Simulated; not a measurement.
**Simulated STM of Mo(100)-(2x1) missing row**

What would an STM show on Mo(100)-(2x1) missing row at several biases?

Method: plane-wave DFT, PBE, built-in PAW, in the first sound run; inputs show where later runs differ.

## Step 1: The structure

The cell holds 9 atoms: 9 Mo. Cell: a = 6.300 Å, b = 3.150 Å, c = 23.300 Å, α = 90.0°, β = 90.0°, γ = 90.0°. Vacuum lies along c.

## Step 2: Relaxing the slab

The structure is relaxed first, because levels and dipoles at a surface follow the positions of the outer atoms.

Contents of input.yaml:

```yaml
crystal:
  lattice:
    - [6.3, 0.0, 0.0]
    - [0.0, 3.15, 0.0]
    - [0.0, 0.0, 23.3]
  atoms:
    - { symbol: Mo, position: [0.0, 0.0, 0.364806867] }
    - { symbol: Mo, position: [0.5, 0.0, 0.364806867] }
    - { symbol: Mo, position: [0.25, 0.5, 0.4324034335] }
    - { symbol: Mo, position: [0.75, 0.5, 0.4324034335] }
    - { symbol: Mo, position: [0.0, 0.0, 0.5] }
    - { symbol: Mo, position: [0.5, 0.0, 0.5] }
    - { symbol: Mo, position: [0.25, 0.5, 0.5675965665] }
    - { symbol: Mo, position: [0.75, 0.5, 0.5675965665] }
    - { symbol: Mo, position: [0.0, 0.0, 0.635193133] }
kpoints:
  mp_grid: { grid: [5, 9, 1] }
hamiltonian:
  xc: pbe
scf:
  occupations: { method: fermi_dirac, width: 0.1 }
  convergence: { dr2_threshold: 1.0e-08 }
efield:
  axis: 3
  dipole_correction: true
  ramp_position: 0.97
  ramp_width: 0.06
relax:
  f_tol: 0.015
  max_steps: 90
  constraints: [{ sites: [0, 1, 2, 3] }]
output:
  write_potential: true
  write_density: true
  volumetric_format: npy
```

Run with:

```sh
dft run input.yaml --threads 4 --pin off --max-ram 6144MiB --backend cpu --events-out ev --progress --plain --runs-dir out
```

Numbers of over 12 decimals in the logs are rounded to 6 here.

The log of the run:

```text
Engine: dft, aarch64-unknown-linux-gnu
Pseudopotentials: kind: paw
Pseudopotential: Mo, paw, valence charge 14, recommended cutoff 420 eV (normal), Mo.paw
Functional definition: PBE
  parameter kappa = 0.804
  parameter beta = 0.066725
  exchange = pbe_x(kappa = kappa, mu = beta*pi^2/3)
  correlation = pbe_c(beta = beta)
Crystal: 9 atoms, lattice volume = 462.388 Å³
Basis set: ecut = 420 eV, 9091 PW (Γ), exchange–correlation on 90×48×320 points (8 copies of the dense FFT grid, shifted against one another)
Bands: 76, of which v1, the nominal top of the filled ones, is band 63 counted from 1 (62 counted from 0)
Symmetry: 4 space group operations
Space group: Pmm2 (ITA 25), of the structure as read, at distance tolerance 7.7e-5 Å
k-points: 15 of 45
Non-local potential: Mo, projectors of the file, l = 0: 3, l = 1: 2, l = 2: 2, l = 3: 1
PAW form: soft (Blöchl's): semilocal exchange-correlation on the pseudo side does not see the compensation charge
PAW one-centre angular grid: Mo, 590 points (default); XC on 64 Gauss nodes
Initial density: superposition of atomic densities (neutral atoms: chi_scale 0, normalization atom), corrected by the library's trained network
Initial wavefunctions: pseudopotential atomic-orbital guess
Functional: x = pbe(κ = 0.804, μ = 0.219515), c = pbe(β = 0.066725)
SCF iter   1: F=—  HF=-44595.517939 eV  |F-HF|=—  |Δ(HF+E_count)|=         —  Δρ=6.16e-3  dr2=5.82e-1  ethr=1.77e-3  p=0.045 e·Å  D=1.76e-2 V/Å  ΔV_dip=-0.41 eV  dr2_dipole=1.32e-2  V_vac-E_F(+/−)=3.67/4.08 eV  ⟨swp⟩=9.5  Hψ=5526  notcnv=0
efield: sawtooth ramp at fractional position 0.9700 (set: `efield.ramp_position`, or a place that a band, a saddle search or an elastic batch's reference lends), width 0.0600; the density the first Hamiltonian is built on has a dipole p = 0.045 e·Å; the dipole correction subtracts the counter field D = 1.76e-2 V/Å, which shifts the + side's vacuum level by -0.41 eV against the − side's; the planar-averaged density in the ramp window peaks in size at 1.3e-5 e/Å³
preconditioner: auto → LDOS  [metal: Δε(μ)=0.018 eV  Ē_g=3.428 eV  σ=0.100 eV  W_gap=0.04  n_scr=74 (ndim 8)  ℏωp=12.7 eV  f_vac=0.590  D(μ)=10.29/eV (n_scr^D=44)  β→1.0]
SCF iter   2: F=—  HF=-44595.492433 eV  |F-HF|=—  |Δ(HF+E_count)|=   2.55e-2  Δρ=3.13e-3  dr2=1.05e-1  ethr=4.62e-4  p=0.026 e·Å  D=1.01e-2 V/Å  ΔV_dip=-0.23 eV  dr2_dipole=7.08e-4  V_vac-E_F(+/−)=3.69/3.92 eV  ⟨swp⟩=2.3  Hψ=1698  notcnv=0
SCF iter   3: F=—  HF=-44595.485078 eV  |F-HF|=—  |Δ(HF+E_count)|=   7.35e-3  Δρ=8.09e-4  dr2=7.42e-3  ethr=8.37e-5  p=0.029 e·Å  D=1.14e-2 V/Å  ΔV_dip=-0.27 eV  dr2_dipole=8.04e-7  V_vac-E_F(+/−)=3.67/3.94 eV  ⟨swp⟩=2.0  Hψ=1651  notcnv=0
SCF iter   4: F=—  HF=-44595.484710 eV  |F-HF|=—  |Δ(HF+E_count)|=   3.68e-4  Δρ=2.68e-4  dr2=1.01e-3  ethr=5.89e-6  p=0.028 e·Å  D=1.10e-2 V/Å  ΔV_dip=-0.26 eV  dr2_dipole=1.74e-5  V_vac-E_F(+/−)=3.66/3.92 eV  ⟨swp⟩=2.1  Hψ=1546  notcnv=0
SCF iter   5: F=—  HF=-44595.484752 eV  |F-HF|=—  |Δ(HF+E_count)|=   4.13e-5  Δρ=9.67e-5  dr2=8.36e-5  ethr=8.03e-7  p=0.027 e·Å  D=1.07e-2 V/Å  ΔV_dip=-0.25 eV  dr2_dipole=3.11e-8  V_vac-E_F(+/−)=3.66/3.91 eV  ⟨swp⟩=2.1  Hψ=1527  notcnv=0
SCF iter   6: F=—  HF=-44595.484798 eV  |F-HF|=—  |Δ(HF+E_count)|=   4.64e-5  Δρ=4.58e-5  dr2=2.10e-5  ethr=6.64e-8  p=0.027 e·Å  D=1.06e-2 V/Å  ΔV_dip=-0.25 eV  dr2_dipole=2.70e-7  V_vac-E_F(+/−)=3.66/3.91 eV  ⟨swp⟩=2.9  Hψ=1891  notcnv=0
SCF iter   7: F=—  HF=-44595.484802 eV  |F-HF|=—  |Δ(HF+E_count)|=   3.98e-6  Δρ=1.13e-5  dr2=1.46e-6  ethr=1.67e-8  p=0.027 e·Å  D=1.06e-2 V/Å  ΔV_dip=-0.25 eV  dr2_dipole=1.47e-8  V_vac-E_F(+/−)=3.66/3.91 eV  ⟨swp⟩=2.3  Hψ=1555  notcnv=0
SCF iter   8: F=—  HF=-44595.484773 eV  |F-HF|=—  |Δ(HF+E_count)|=   2.94e-5  Δρ=4.46e-6  dr2=1.97e-7  ethr=1.16e-9  p=0.027 e·Å  D=1.06e-2 V/Å  ΔV_dip=-0.25 eV  dr2_dipole=1.36e-8  V_vac-E_F(+/−)=3.66/3.91 eV  ⟨swp⟩=2.6  Hψ=1819  notcnv=0
SCF iter   9: F=—  HF=-44595.484773 eV  |F-HF|=—  |Δ(HF+E_count)|=   1.59e-7  Δρ=1.29e-6  dr2=1.49e-8  ethr=1.56e-10  p=0.027 e·Å  D=1.06e-2 V/Å  ΔV_dip=-0.25 eV  dr2_dipole=6.65e-10  V_vac-E_F(+/−)=3.66/3.91 eV  ⟨swp⟩=2.3  Hψ=1681  notcnv=0
SCF iter  10: F=-44595.484773 eV  HF=-44595.484773 eV  |F-HF|=2.89e-9  |Δ(HF+E_count)|=   2.61e-8  Δρ=5.75e-7  dr2=3.02e-9  ethr=7.94e-12  p=0.027 e·Å  D=1.06e-2 V/Å  ΔV_dip=-0.25 eV  dr2_dipole=4.53e-11  V_vac-E_F(+/−)=3.66/3.91 eV  ⟨swp⟩=10.4  Hψ=7898  notcnv=0
SCF 1 converged in 10 iterations: F = -44595.484773 eV  dr2 = 3.02e-9
  greatest PAW one-centre occupation: 0.998 electrons in one spin orbital (limit 2), on the Mo atom at site 8 (counted from 0), in its partial waves of l = 0
relax step   1: F+E_penalty+E_count = -44595.48477288 eV  Δ(F+E_penalty+E_count) = +0.000e0 eV  max|allowed force component| = 2.553e0 eV/Å  Δτ_max = 0.0000 Å  (10 SCF iters, accepted)
Initial density: handed on by an earlier stage of this run
Initial wavefunctions: those handed on with the density
iter 1 solved again at ethr=5.88e-4 eV; its pass at ethr=3.10e-3 eV (dr2=7.41e-1 eV) is discarded
SCF iter   1: F=—  HF=-44595.919370 eV  |F-HF|=—  |Δ(HF+E_count)|=         —  Δρ=9.38e-3  dr2=8.76e-1  ethr=5.88e-4  p=0.027 e·Å  D=1.06e-2 V/Å  ΔV_dip=-0.25 eV  dr2_dipole=3.42e-2  V_vac-E_F(+/−)=3.65/3.90 eV  ⟨swp⟩=1.7  Hψ=3880  notcnv=0
efield: sawtooth ramp at fractional position 0.9700 (set: `efield.ramp_position`, or a place that a band, a saddle search or an elastic batch's reference lends), width 0.0600; the density the first Hamiltonian is built on has a dipole p = 0.027 e·Å; the dipole correction subtracts the counter field D = 1.06e-2 V/Å, which shifts the + side's vacuum level by -0.25 eV against the − side's; the planar-averaged density in the ramp window peaks in size at 1.1e-6 e/Å³
eigensolver tolerance schedule calibrated: the retry pair's looser diagonalisation under-reported the residual by θ = 0.15 (0.21/decade); ethr = c·dr2/N_el runs at the constant in force after the calibration composes with the one it found (an armed cap, an earlier calibration), c = 2.2e-2
preconditioner: auto → LDOS  [metal: Δε(μ)=0.009 eV  Ē_g=3.536 eV  σ=0.100 eV  W_gap=0.02  n_scr=74 (ndim 8)  ℏωp=12.7 eV  f_vac=0.599  D(μ)=9.73/eV (n_scr^D=40)  β→1.0]
SCF iter   2: F=—  HF=-44595.904316 eV  |F-HF|=—  |Δ(HF+E_count)|=   1.51e-2  Δρ=6.68e-3  dr2=5.74e-1  ethr=1.52e-4  p=0.029 e·Å  D=1.13e-2 V/Å  ΔV_dip=-0.26 eV  dr2_dipole=2.02e-4  V_vac-E_F(+/−)=3.64/3.90 eV  ⟨swp⟩=3.5  Hψ=2848  notcnv=0
[...]
SCF iter   7: F=—  HF=-44595.873038 eV  |F-HF|=—  |Δ(HF+E_count)|=   2.85e-5  Δρ=9.18e-6  dr2=6.03e-7  ethr=5.51e-9  p=0.019 e·Å  D=7.44e-3 V/Å  ΔV_dip=-0.17 eV  dr2_dipole=1.88e-8  V_vac-E_F(+/−)=3.74/3.92 eV  ⟨swp⟩=2.1  Hψ=1619  notcnv=0
SCF iter   8: F=—  HF=-44595.873039 eV  |F-HF|=—  |Δ(HF+E_count)|=   2.92e-7  Δρ=2.99e-6  dr2=4.32e-8  ethr=4.79e-10  p=0.019 e·Å  D=7.39e-3 V/Å  ΔV_dip=-0.17 eV  dr2_dipole=8.87e-10  V_vac-E_F(+/−)=3.74/3.92 eV  ⟨swp⟩=3.2  Hψ=2389  notcnv=0
SCF iter   9: F=-44595.873039 eV  HF=-44595.873039 eV  |F-HF|=1.45e-8  |Δ(HF+E_count)|=   1.12e-7  Δρ=9.84e-7  dr2=8.35e-9  ethr=7.94e-12  p=0.019 e·Å  D=7.38e-3 V/Å  ΔV_dip=-0.17 eV  dr2_dipole=1.04e-10  V_vac-E_F(+/−)=3.74/3.91 eV  ⟨swp⟩=10.7  Hψ=8401  notcnv=0
SCF 3 converged in 9 iterations: F = -44595.873039 eV  dr2 = 8.35e-9
relax step   3: F+E_penalty+E_count = -44595.87303885 eV  Δ(F+E_penalty+E_count) = -2.068e-2 eV  max|allowed force component| = 2.182e-1 eV/Å  Δτ_max = 0.0813 Å  (9 SCF iters, accepted)
[...]
relax step   4: F+E_penalty+E_count = -44595.87955991 eV  Δ(F+E_penalty+E_count) = -6.521e-3 eV  max|allowed force component| = 4.159e-2 eV/Å  Δτ_max = 0.0273 Å  (9 SCF iters, accepted)
SCF iter   1: F=—  HF=-44595.879719 eV  |F-HF|=—  |Δ(HF+E_count)|=         —  Δρ=1.92e-4  dr2=3.03e-4  ethr=6.11e-6  p=0.019 e·Å  D=7.26e-3 V/Å  ΔV_dip=-0.17 eV  dr2_dipole=1.94e-5  V_vac-E_F(+/−)=3.74/3.91 eV  ⟨swp⟩=1.9  Hψ=1602  notcnv=0
efield: sawtooth ramp at fractional position 0.9700 (set: `efield.ramp_position`, or a place that a band, a saddle search or an elastic batch's reference lends), width 0.0600; the density the first Hamiltonian is built on has a dipole p = 0.019 e·Å; the dipole correction subtracts the counter field D = 7.26e-3 V/Å, which shifts the + side's vacuum level by -0.17 eV against the − side's; the planar-averaged density in the ramp window peaks in size at 4.6e-7 e/Å³
preconditioner: auto → LDOS  [metal: Δε(μ)=0.017 eV  Ē_g=3.562 eV  σ=0.100 eV  W_gap=0.04  n_scr=74 (ndim 8)  ℏωp=12.7 eV  f_vac=0.599  D(μ)=9.79/eV (n_scr^D=40)  β→1.0]
SCF iter   2: F=—  HF=-44595.879720 eV  |F-HF|=—  |Δ(HF+E_count)|=   8.08e-7  Δρ=1.36e-4  dr2=2.04e-4  ethr=2.40e-7  p=0.018 e·Å  D=7.13e-3 V/Å  ΔV_dip=-0.17 eV  dr2_dipole=1.46e-6  V_vac-E_F(+/−)=3.75/3.91 eV  ⟨swp⟩=2.0  Hψ=1720  notcnv=0
SCF iter   3: F=—  HF=-44595.879704 eV  |F-HF|=—  |Δ(HF+E_count)|=   1.59e-5  Δρ=4.57e-5  dr2=2.17e-5  ethr=1.62e-7  p=0.018 e·Å  D=7.13e-3 V/Å  ΔV_dip=-0.17 eV  dr2_dipole=3.47e-7  V_vac-E_F(+/−)=3.75/3.91 eV  ⟨swp⟩=2.0  Hψ=1548  notcnv=0
SCF iter   4: F=—  HF=-44595.879735 eV  |F-HF|=—  |Δ(HF+E_count)|=   3.08e-5  Δρ=7.50e-6  dr2=4.76e-7  ethr=1.73e-8  p=0.018 e·Å  D=7.11e-3 V/Å  ΔV_dip=-0.17 eV  dr2_dipole=2.02e-8  V_vac-E_F(+/−)=3.75/3.91 eV  ⟨swp⟩=2.8  Hψ=1663  notcnv=0
SCF iter   5: F=—  HF=-44595.879711 eV  |F-HF|=—  |Δ(HF+E_count)|=   2.47e-5  Δρ=2.27e-6  dr2=5.11e-8  ethr=3.78e-10  p=0.018 e·Å  D=7.10e-3 V/Å  ΔV_dip=-0.17 eV  dr2_dipole=2.27e-10  V_vac-E_F(+/−)=3.75/3.91 eV  ⟨swp⟩=3.3  Hψ=2124  notcnv=0
SCF iter   6: F=—  HF=-44595.879711 eV  |F-HF|=—  |Δ(HF+E_count)|=   2.64e-8  Δρ=1.20e-6  dr2=1.25e-8  ethr=7.94e-12  p=0.018 e·Å  D=7.09e-3 V/Å  ΔV_dip=-0.17 eV  dr2_dipole=7.23e-11  V_vac-E_F(+/−)=3.75/3.91 eV  ⟨swp⟩=10.4  Hψ=8225  notcnv=0
SCF iter   7: F=-44595.879711 eV  HF=-44595.879711 eV  |F-HF|=0.00e0  |Δ(HF+E_count)|=   8.79e-9  Δρ=3.21e-7  dr2=9.84e-10  ethr=7.94e-12  p=0.018 e·Å  D=7.09e-3 V/Å  ΔV_dip=-0.17 eV  dr2_dipole=4.72e-12  V_vac-E_F(+/−)=3.75/3.91 eV  ⟨swp⟩=9.6  Hψ=7414  notcnv=0
SCF 5 converged in 7 iterations: F = -44595.879711 eV  dr2 = 9.84e-10
relax step   5: F+E_penalty+E_count = -44595.87971054 eV  Δ(F+E_penalty+E_count) = -1.506e-4 eV  max|allowed force component| = 1.035e-2 eV/Å  Δτ_max = 0.0031 Å  (7 SCF iters, accepted)
NSCF: frozen V_eff on 15 k-points
the band table was solved once a step of the walk had ended and its energy, with any forces and stress, was formed, with the checks that follow a solve (5007 applications of the Hamiltonian). They found nothing against the state; the energy, forces and stress were not computed again (output.eigenvalues in the input reference)
WARN: The output density's exchange-correlation potential varies sharply where the density is thin. Do not read a vacuum level from v_tot or v_xc, or from such a field of the output density. On a cell that repeats whose density bears no net charge and no dipole along the vacuum's axis use v_es (v_loc + v_h of the components); under efield.dipole_correction with no amplitude use v_es + v_field, which holds any externa [...]
SCF converged after 7 iterations
Free energy (F): -44595.879711 eV
Harris-Foulkes:  -44595.879711 eV  (|F-HF|=0.00e0)
Internal energy: -44595.553104 eV  (E = F + TS)
E sigma→0 (E₀):  -44595.716407 eV
Entropy (-TS):   -0.326607 eV (-36.290 meV/atom)
Fermi energy:    3.788320 eV
Dipole field:    D = 0.007094 V/Å  (p = 0.018127 e·Å, saw-weighted, corrected)
Work function:   Φ+ = 3.7482 eV   Φ− = 3.9135 eV
Levels:          The Fermi level and band energies are counted from a zero that moves with the ramp; work functions are not
--- Per-component energies (eV) ---
  E_band       = -2636.667338
  E_kinetic    = 3954.458620
  E_local      = -143560.718329  (includes V_loc(G=0)·N_el)
  E_nonlocal   = 1293.941307
  E_hartree    = 69509.525261
  E_xc         = -1639.953974
  E_vxc        = -2045.427311  (∫ρ·V_xc dr)
  E_paw        = -28813.291430  (= ΣΔE_a)
  E_vpaw       = -1298.314539  (= ΣTr[D̂ρ^β])
  E_aug_tail   = 0.000384  (compensation charges beyond the density's cutoff)
  E_efield     = 0.000064  (sawtooth field / dipole correction)
  E_vefield    = 0.336579  (∫n·V_field dr)
  E_ewald      = 54660.484994
  E_smearing   = -0.326607  (= −TS)
  E_closure    = 0.000000  (closes the sum)
  Σ components = -44595.879711   (vs F -44595.879711, Δ=0.00e0)
--- Forces (eV/Å), atoms counted from 1 ---
  atom   1  Mo     0.00000000     0.00000000     1.54829593
  atom   2  Mo     0.00000000     0.00000000     1.35802885
  atom   3  Mo     0.19903394     0.00000000    -1.45325213
  atom   4  Mo    -0.19903394     0.00000000    -1.45325213
  atom   5  Mo    -0.00000000     0.00000000    -0.00429110
  atom   6  Mo     0.00000000     0.00000000     0.01034597
  atom   7  Mo     0.00082874     0.00000000    -0.00056587
  atom   8  Mo    -0.00082874     0.00000000    -0.00056587
  atom   9  Mo    -0.00000000     0.00000000    -0.00473960
  max |Σ_I F_I| component: 4.05e-6 eV/Å
--- Band table (eV; the first three rows and the last of 15) ---
  k-point 0: bands = [... 59 lower, 3.2209, 3.2428, 3.3965, 3.6155, 3.7187, 3.8216, 4.1563, 4.2168, ... 9 higher]
  k-point 1: bands = [... 59 lower, 3.2626, 3.4449, 3.5194, 3.6371, 3.7955, 3.8554, 4.1220, 4.1665, ... 9 higher]
  k-point 2: bands = [... 59 lower, 3.2246, 3.3704, 3.4059, 3.6260, 4.1258, 4.3129, 4.3148, 4.4413, ... 9 higher]
  k-point 14: bands = [... 59 lower, 3.1125, 3.4246, 3.8572, 3.9655, 4.0295, 4.2390, 4.6564, 4.7857, ... 9 higher]
--- Relaxed structure (5 steps of the walk, 5 accepted, 0 SCFs on fresh bases) ---
  F+E_penalty+E_count = -44595.87971054 eV   max|allowed force component| = 1.035e-2 eV/Å
  atoms:
    - { symbol: Mo, position: [0.0, 0.0, 0.364806867] }
    - { symbol: Mo, position: [0.500000, 0.0, 0.364806867] }
    - { symbol: Mo, position: [0.250000, 0.500000, 0.4324034335] }
    - { symbol: Mo, position: [0.750000, 0.500000, 0.4324034335] }
    - { symbol: Mo, position: [-1.7215445272914715e-19, 0.0, 0.499720] }
    - { symbol: Mo, position: [0.500000, 0.0, 0.501372] }
    - { symbol: Mo, position: [0.244546, 0.500000, 0.567397] }
    - { symbol: Mo, position: [0.755454, 0.500000, 0.567397] }
    - { symbol: Mo, position: [-6.711530190783648e-18, 0.0, 0.624296] }
```

Wall time 61 s (4 threads of Arm Neoverse V2, shared host); peak memory 1.2 GiB; 4 min of CPU time.

Relaxation path:

```csv
step,energy less that of the first step (eV),largest force component (eV/Å)
1,0.0000,2.5527
2,-0.3676,0.6729
3,-0.3883,0.2182
4,-0.3948,0.0416
5,-0.3949,0.0103
```

The run keeps the 4 symmetry operations that it works with, so distortions that break them were not tested.

The atoms that moved most (Å):

```csv
atom,dx,dy,dz,length
Mo9,0.000,0.000,-0.254,0.254
Mo7,-0.034,0.000,-0.005,0.035
Mo8,0.034,0.000,-0.005,0.035
Mo6,0.000,0.000,0.032,0.032
Mo5,0.000,0.000,-0.007,0.007
```

This step gave:

```yaml
energy_at_zero_smearing: -44595.7164 eV
work_function_upper_face: 3.748 eV
work_function_lower_face: 3.913 eV
dipole_along_the_normal: 0.01813 e·Å
step_between_the_vacuum_levels: -0.1653 eV
```

The relaxation took 5 steps and lowered the energy by 0.39 eV; the largest force on the free atoms ends at 0.010 eV/Å.

The work function of the upper face is 3.75 eV.

[end of part 1 of 3]

[Logs are printed without paths, hosts, clocks, repeated set-up lines and the standing remarks that a program may print on its own settings, such as how far it seeks lower states.]

[Hosts, paths, dates, database ids (printed as entryN), source tags and the programs' standing remarks are cut or masked in the printed files.]
